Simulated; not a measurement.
# The gap of AlGaP2 (zincblende [001] superlattice): a ladder of methods and an error budget

The study climbs from cheap functionals to G0W0 on AlGaP2 (zincblende [001] superlattice) and then asks what each convergence step is worth.

Program: an electronic-structure code. Level of theory: density functionals, hybrids, G0W0, plane waves, PAW. Results are calculated unless marked as measured.

Most raw output is cut from this account.

**1. Set-up**

The cell holds 24 atoms: 6 Ga, 12 P and 6 Al. Cell: a = 3.830 Å, b = 3.830 Å, c = 32.440 Å, α = 90.0°, β = 90.0°, γ = 90.0°. It derives from GaP. Regions: GaP, 12 atoms (6 Ga and 6 P); AlP, 12 atoms (6 Al and 6 P). The structure's axis is c.

The structure was relaxed with LDA. The runs that relaxed it are not among those shown. The default PAW set here is soft_2. Its files were made with PBE.

**2. LDA bands**

The cheap functional maps the bands first; the places of the edges decide which points the dearer methods must see.

This step: DFT, LDA, plane waves, PAW.

input.yaml reads:

```yaml
crystal:
  lattice:
    - [3.8299841235, 0.0, 0.0]
    - [0.0, 3.8299841235, 0.0]
    - [0.0, 0.0, 32.4397634026]
  atoms:
    - { symbol: Ga, position: [0.0, 0.0, 0.0224343853] }
    - { symbol: P, position: [0.5, 0.0, 0.0637954948] }
    - { symbol: Ga, position: [0.5, 0.5, 0.1051226215] }
    - { symbol: P, position: [0.0, 0.5, 0.1464623437] }
    - { symbol: Ga, position: [0.0, 0.0, 0.1878039004] }
    - { symbol: P, position: [0.5, 0.0, 0.2291456451] }
    - { symbol: Ga, position: [0.5, 0.5, 0.2704873897] }
    - { symbol: P, position: [0.0, 0.5, 0.3118289465] }
    - { symbol: Ga, position: [0.0, 0.0, 0.3531686687] }
    - { symbol: P, position: [0.5, 0.0, 0.3944957954] }
    - { symbol: Ga, position: [0.5, 0.5, 0.4358569048] }
    - { symbol: P, position: [0.0, 0.5, 0.4773690039] }
    - { symbol: Al, position: [0.0, 0.0, 0.5191990442] }
    - { symbol: P, position: [0.5, 0.0, 0.5611632729] }
    - { symbol: Al, position: [0.5, 0.5, 0.6031584752] }
    - { symbol: P, position: [0.0, 0.5, 0.6451568191] }
    - { symbol: Al, position: [0.0, 0.0, 0.6871513693] }
    - { symbol: P, position: [0.5, 0.0, 0.7291456451] }
    - { symbol: Al, position: [0.5, 0.5, 0.7711399209] }
    - { symbol: P, position: [0.0, 0.5, 0.8131344711] }
    - { symbol: Al, position: [0.0, 0.0, 0.855132815] }
    - { symbol: P, position: [0.5, 0.0, 0.8971280172] }
    - { symbol: Al, position: [0.5, 0.5, 0.9390922459] }
    - { symbol: P, position: [0.0, 0.5, 0.9809222863] }
kpoints:
  mp_grid: { grid: [6, 6, 2] }
  band_path:
    path:
      - [[0.0, 0.0, 0.0], [0.0, 0.5, 0.0], [0.5, 0.5, 0.0], [0.0, 0.0, 0.0], [0.0, 0.0, 0.5], [0.0, 0.5, 0.5], [0.5, 0.5, 0.5], [0.0, 0.0, 0.5]]
      - [[0.0, 0.5, 0.0], [0.0, 0.5, 0.5]]
      - [[0.5, 0.5, 0.0], [0.5, 0.5, 0.5]]
    npoints: 10
hamiltonian:
  xc: lda
scf:
  occupations: { method: fermi_dirac, width: 0.02 }
  n_extra_bands: 12
output:
  eigenvalues: true
  write_density: true
  write_potential: true
  elf: true
  volumetric_format: npy
```

Started as:

```console
$ dft run input.yaml --threads 3 --pin off --max-ram 92160MiB --backend cuda --events-out ev --progress --plain --runs-dir out --devices 1 --max-vram 13GiB  # rebuilt from the run's record
```

Run time: 18 s. Hardware: 1 × NVIDIA H100 80GB HBM3 (shared by 6 runs) with 3 threads of AMD EPYC 7R13 (Zen 3), shared host; peak memory 1.3 GiB.

Numbers from this step:

```yaml
filled_bands: 78
gap: 1.151 eV
valence_top_at: Γ
conduction_bottom_at: Z
least_direct_gap: 1.152 eV
```

The gap is indirect, with the least direct gap 0.000 eV higher.

Electronic bands along the path, in eV, zero at the top of the highest nominally filled band:

```csv
point,band 75,band 76,band 77,band 78,band 79,band 80,band 81,band 82
Γ,-0.37,-0.03,0.00,0.00,1.15,1.37,1.54,1.68
halfway,-0.68,-0.58,-0.47,-0.24,2.00,2.16,2.21,2.37
X,-1.07,-1.07,-1.06,-1.05,1.91,1.93,2.47,2.49
halfway,-1.88,-1.88,-1.87,-1.87,2.27,2.28,2.32,2.34
M,-2.57,-2.57,-2.57,-2.57,1.20,1.23,1.79,1.84
halfway,-1.19,-1.18,-1.07,-1.06,2.27,2.81,2.83,3.21
Γ,-0.37,-0.03,0.00,0.00,1.15,1.37,1.54,1.68
halfway,-0.33,-0.07,-0.01,-0.01,1.15,1.37,1.54,1.60
Z,-0.30,-0.12,-0.01,-0.01,1.15,1.38,1.54,1.57
halfway,-0.65,-0.63,-0.43,-0.24,2.01,2.11,2.31,2.36
R,-1.09,-1.09,-1.07,-1.07,1.95,1.98,2.33,2.33
halfway,-1.89,-1.88,-1.87,-1.87,2.28,2.29,2.36,2.36
A,-2.62,-2.62,-2.62,-2.60,1.24,1.27,1.60,1.60
halfway,-1.25,-1.25,-1.05,-1.04,2.37,2.47,3.12,3.19
Z,-0.30,-0.12,-0.01,-0.01,1.15,1.38,1.54,1.57
jump to X,-1.07,-1.07,-1.06,-1.05,1.91,1.93,2.47,2.49
halfway,-1.10,-1.09,-1.07,-1.07,1.92,1.95,2.39,2.40
R,-1.09,-1.09,-1.07,-1.07,1.95,1.98,2.33,2.33
jump to M,-2.57,-2.57,-2.57,-2.57,1.20,1.23,1.79,1.84
halfway,-2.59,-2.59,-2.59,-2.58,1.22,1.25,1.67,1.69
A,-2.62,-2.62,-2.62,-2.60,1.24,1.27,1.60,1.60
```

Electrostatic potential energy in the ca plane at fractional y = 0.000, with atoms of Ga and P and Al within 0.2 Å of it. With pseudopotentials it is smooth inside the atoms' cores, unlike the true potential.

Values in eV, 6 rows by 16 columns, each cell a mean:
```
 10  10  -2 -16   1  10  10   6  -8  -5   8  10  10  -4  -8   3
  8  10   7   0  -8   2  10   9   1  -2  -6   9  10   5   0  -8
  1  10  10   5 -46 -20   9  10   9 -22 -44   6  10   9   2 -49
  3  10   9   5 -37 -14  10  10   8 -16 -35   7  10   9   3 -40
  9  10   4  -6   0   6  10   8  -3  -2   2  10  10   2  -5   0
 10  10  -4 -16   0  10  10   5  -6  -6   9  11  10  -5  -5   3
```
Columns run along c (16.0 Å, from fractional 0.25 to 0.74 of the cell; values clipped at the 3rd and 97th percentile), rows up along a (3.8 Å). Atoms in or near the plane, at fractional coordinates: Ga at (0.35, 0.00), P at (0.39, 0.50), Al at (0.52, 0.00), P at (0.56, 0.50), Al at (0.69, 0.00), P at (0.73, 0.50).

Valence density in the ca plane at fractional y = 0.000, with atoms of Ga and P and Al within 0.2 Å of it. It is the smooth field of the valence electrons, not physical close to the nuclei.

Values in e/Å³, 6 rows by 16 columns, each cell a mean:
```
 7  2  0  0  0  2  7  0  0  0  0  8  1  0  0  0
 0  1  0  0  0  0  0  1  0  0  0  0  1  0  0  0
 0  1  0  0  0  0  0  0  0  0  0  0  1  0  0  0
 0  1  1  0  0  0  0  1  0  0  0  0  1  0  0  0
 1  1  0  0  0  0  1  0  0  0  0  1  1  0  0  0
13  4  0  0  0  3 14  0  0  0  0 16  1  0  0  0
```
Columns run along c (16.0 Å, from fractional 0.00 to 0.49 of the cell), rows up along a (3.8 Å). Atoms in or near the plane, at fractional coordinates: Ga at (0.02, 0.00), P at (0.06, 0.50), Ga at (0.19, 0.00), P at (0.23, 0.50), Ga at (0.35, 0.00), P at (0.39, 0.50).

**3. LDA+SOC**

The many-body steps leave out spin-orbit coupling, so its effect is taken from a two-component run, with twice the bands.

This step: DFT, LDA with spin-orbit coupling, plane waves, PAW.

Edit input.yaml of step 2 so:

```diff
@@ -34,6 +34,9 @@
     path:
-      - [[0.0, 0.0, 0.0], [0.0, 0.5, 0.0], [0.5, 0.5, 0.0], [0.0, 0.0, 0.0], [0.0, 0.0, 0.5], [0.0, 0.5, 0.5], [0.5, 0.5, 0.5], [0.0, 0.0, 0.5]]
-      - [[0.0, 0.5, 0.0], [0.0, 0.5, 0.5]]
-      - [[0.5, 0.5, 0.0], [0.5, 0.5, 0.5]]
-    npoints: 10
+      - [0.0, 0.0, 0.0]
+      - [0.0, 0.5, 0.0]
+      - [0.5, 0.5, 0.0]
+      - [0.0, 0.0, 0.5]
+      - [0.0, 0.5, 0.5]
+      - [0.5, 0.5, 0.5]
+    npoints: 1
 hamiltonian:
@@ -42,8 +45,7 @@
   occupations: { method: fermi_dirac, width: 0.02 }
-  n_extra_bands: 12
+  n_extra_bands: 24
+magnetization:
+  noncollinear: true
+  spin_orbit: true
 output:
   eigenvalues: true
-  write_density: true
-  write_potential: true
-  elf: true
-  volumetric_format: npy
```

It took 14 s on 1 × NVIDIA H100 80GB HBM3 (shared by 6 runs) with 3 threads; peak memory 1.4 GiB; 30 s of CPU time.

This step gave:

```
gap                  : 1.124 eV
valence top at       : Γ
conduction bottom at : Z
least direct gap     : 1.125 eV
```

The gap stands −0.03 eV against LDA.

**4. HSE06**

HSE06 mixes in a quarter of exact exchange at short range. Exchange couples all pairs of k points, which makes a full band path dear, so levels are read on the mesh and at chosen points.

This step: DFT, HSE06, plane waves, PAW.

Edit input.yaml of step 3 so:

```diff
@@ -31,3 +31,3 @@
 kpoints:
-  mp_grid: { grid: [6, 6, 2] }
+  mp_grid: { grid: [4, 4, 1] }
   band_path:
@@ -42,9 +42,6 @@
 hamiltonian:
-  xc: lda
+  xc: hse06
 scf:
-  occupations: { method: fermi_dirac, width: 0.02 }
-  n_extra_bands: 24
-magnetization:
-  noncollinear: true
-  spin_orbit: true
+  occupations: { method: fixed }
+  n_extra_bands: 12
 output:
```

Wall time 75 s (1 × NVIDIA H100 80GB HBM3 (shared by 6 runs) with 3 threads); peak memory 2.1 GiB; 2.9 min of CPU time.

This step gave:

```yaml
gap: 1.955 eV
valence_top_at: Γ
conduction_bottom_at: Z
least_direct_gap: 1.956 eV
```

The gap stands +0.80 eV against LDA.

**5. G0W0, 4×4×1 mesh, 359 empty bands, screening to 48 eV**

Now the one-shot GW correction: screening in the RPA, then the self-energy of the levels asked for.

This step: G0W0 on LDA, plane waves, PAW.

Edit input.yaml of step 4 so:

```diff
@@ -32,17 +32,11 @@
   mp_grid: { grid: [4, 4, 1] }
-  band_path:
-    path:
-      - [0.0, 0.0, 0.0]
-      - [0.0, 0.5, 0.0]
-      - [0.5, 0.5, 0.0]
-      - [0.0, 0.0, 0.5]
-      - [0.0, 0.5, 0.5]
-      - [0.5, 0.5, 0.5]
-    npoints: 1
 hamiltonian:
-  xc: hse06
+  xc: lda
 scf:
   occupations: { method: fixed }
-  n_extra_bands: 12
-output:
-  eigenvalues: true
+gw:
+  n_empty_bands: 359
+  ecut_chi: 48
+  qp_bands: [v4, c4]
+  qp_kpoints: band_edges
+  screening: { model: contour_deformation }
```

Elapsed: 25 s, on 1 × NVIDIA H100 80GB HBM3 (shared by 6 runs) with 3 threads; peak memory 1.8 GiB; 35 s of CPU time.

This step gave:

```
bands summed                                 : 437
RPA ε∞ on this mesh (eigenvalues)            : 9.303, 11.85, 11.85
plane waves in the screening matrix          : 329
G0W0 gap on the mesh                         : 1.574 eV
k of the valence top                         : 0, 0, 0
k of the conduction bottom                   : 0, 0, 0
starting gap on the mesh                     : 1.130 eV
least direct G0W0 gap on the computed points : 1.574 eV
```

The gap on the mesh goes from 1.13 eV to 1.57 eV, a correction of +0.44 eV. Between the two edge states, bare exchange in place of the xc potential would open the gap by 5.78 eV, and correlation takes back 5.34 eV. The start differs from the 1.15 eV found before because the density comes from another mesh.

**6. G0W0, 4×4×1 mesh, 1420 empty bands, screening to 120 eV**

Another rung: the empty bands reach about as high as the screening cutoff, so the two stay in balance.

Edit input.yaml of step 5 so:

```diff
@@ -37,4 +37,4 @@
 gw:
-  n_empty_bands: 359
-  ecut_chi: 48
+  n_empty_bands: 1420
+  ecut_chi: 120.0
   qp_bands: [v4, c4]
```

Wall time 1.9 min (1 × NVIDIA H100 80GB HBM3 (shared by 6 runs) with 3 threads); peak memory 5 GiB.

This step gave:

| Quantity | Value |
| --- | --- |
| bands summed | 1498 |
| RPA ε∞ on this mesh (eigenvalues) | 9.133, 11.63, 11.63 |
| plane waves in the screening matrix | 1445 |
| q-points in the mesh | 16 |
| G0W0 gap on the mesh | 1.815 eV |
| k of the valence top | 0, 0, 0 |
| k of the conduction bottom | 0, 0, 0 |
| starting gap on the mesh | 1.130 eV |
| Z at the valence top | 0.7659 |
| Z at the conduction bottom | 0.7881 |
| least direct G0W0 gap on the computed points | 1.815 eV |

Against the run with 4×4×1 mesh, 359 empty bands, screening to 48 eV, the gap moves by +0.24 eV.

Limits: finite bands, cutoff and mesh; no spin-orbit coupling; coarse k mesh. v1 is the top filled band, c1 the lowest empty one. Levels before and after the correction, in eV, zero at the valence-band top of each column:

```csv
,conduction bottom,valence top
Kohn-Sham,1.13,0.00
G0W0,1.81,0.00
```

```csv
,level,occupation,energy (eV)
Kohn-Sham,Γ v4,2,-0.375
Kohn-Sham,Γ v3,2,-0.040
Kohn-Sham,Γ v2-v1,2,0.000
Kohn-Sham,Γ c1,0,1.130
Kohn-Sham,Γ c2,0,1.349
Kohn-Sham,Γ c3,0,1.527
Kohn-Sham,Γ c4,0,1.667
G0W0,Γ v4,2,-0.401
G0W0,Γ v3,2,-0.013
G0W0,Γ v2-v1,2,0.000
G0W0,Γ c1,0,1.815
G0W0,Γ c2,0,2.048
G0W0,Γ c3,0,2.220
G0W0,Γ c4,0,2.409
```

The parts of the quasiparticle energy at the two band edges (eV; QP = start + Σx + Σc − Vxc):

```csv
run,edge,start,Σx,Σc,Vxc,Z,QP
437 bands,valence top,6.24,-17.09,1.74,-15.44,0.77,6.32
437 bands,conduction bottom,7.37,-5.50,-3.60,-9.64,0.79,7.90
1498 bands,valence top,6.24,-17.09,1.26,-15.44,0.77,5.85
1498 bands,conduction bottom,7.37,-5.50,-3.84,-9.64,0.79,7.66
```

**7. The ladder**

Times are wall times on 1 × NVIDIA H100 80GB HBM3 (shared by 6 runs) with 3 threads of AMD EPYC 7R13 (Zen 3), shared host, good to a factor of about two. G0W0 rows are gaps on the mesh, lowered by the amount that the mesh misses the start's edges, a rough step that assumes the same correction there.

```csv
level,gap (eV),least direct gap (eV),time
LDA,1.15,1.15,18 s
LDA+SOC,1.12,1.12,14 s
HSE06,1.96,1.96,75 s
G0W0@LDA (359 empty bands),1.57,-,25 s
G0W0@LDA (1420 empty bands),1.81,-,1.9 min
```

**8. Adding up the best estimate**

```csv
term,eV,running total (eV)
"G0W0 on the mesh, top rung",1.815,1.815
"to the limit, by a line in one over the bands through the two top rungs",+0.099,1.914
"spin-orbit change, from LDA",−0.027,1.887
```

**9. Summary of results**

| Item | Value |
| --- | --- |
| LDA gap | 1.15 eV, indirect (only 0 meV under the direct gap) |
| HSE06 | 1.96 eV |
| G0W0, top rung on the mesh | 1.81 eV |
| best estimate, G0W0@LDA with spin-orbit change | 1.89 eV |
| GW settings of the top rung | 4×4×1 mesh, 1420 empty bands, screening to 120 eV |
| known limits | one-shot GW, static lattice; one k mesh, untested; coarse k mesh |

The best estimate for G0W0@LDA is 1.89 eV, direct on the mesh, against 1.12 eV at the start (both with spin-orbit coupling). The limit rests on the two highest rungs, unchecked by another pair. Among the functionals HSE06 comes nearest: +0.04 eV from the estimate without its spin-orbit term (1.91 eV). All runs took 4.1 min, 56 % of it in G0W0. The 4×4×1 mesh is coarse for this cell (its supercell is 15 Å along the shortest edge). The RPA ε∞ on it, from the LDA start, is 9.13 and 11.63; such meshes misread the long-range screening, most where the gap is narrow.

[Paths, hosts, dates, memory and timing lines, banners, echoed tables and standing remarks are left out of the program output.]

[Logs are printed without paths, hosts, clocks, repeated set-up lines and the standing remarks that a program may print on its own settings, such as how far it seeks lower states.]

[Runs of the session that timed out or met a known fault of the program may be left out.]

[Cells called generated may have been cut or substituted from an entry of the Crystallography Open Database or the Materials Project.]

[Hosts, paths, dates, database ids (printed as entryN), source tags and the programs' standing remarks are cut or masked in the printed files.]
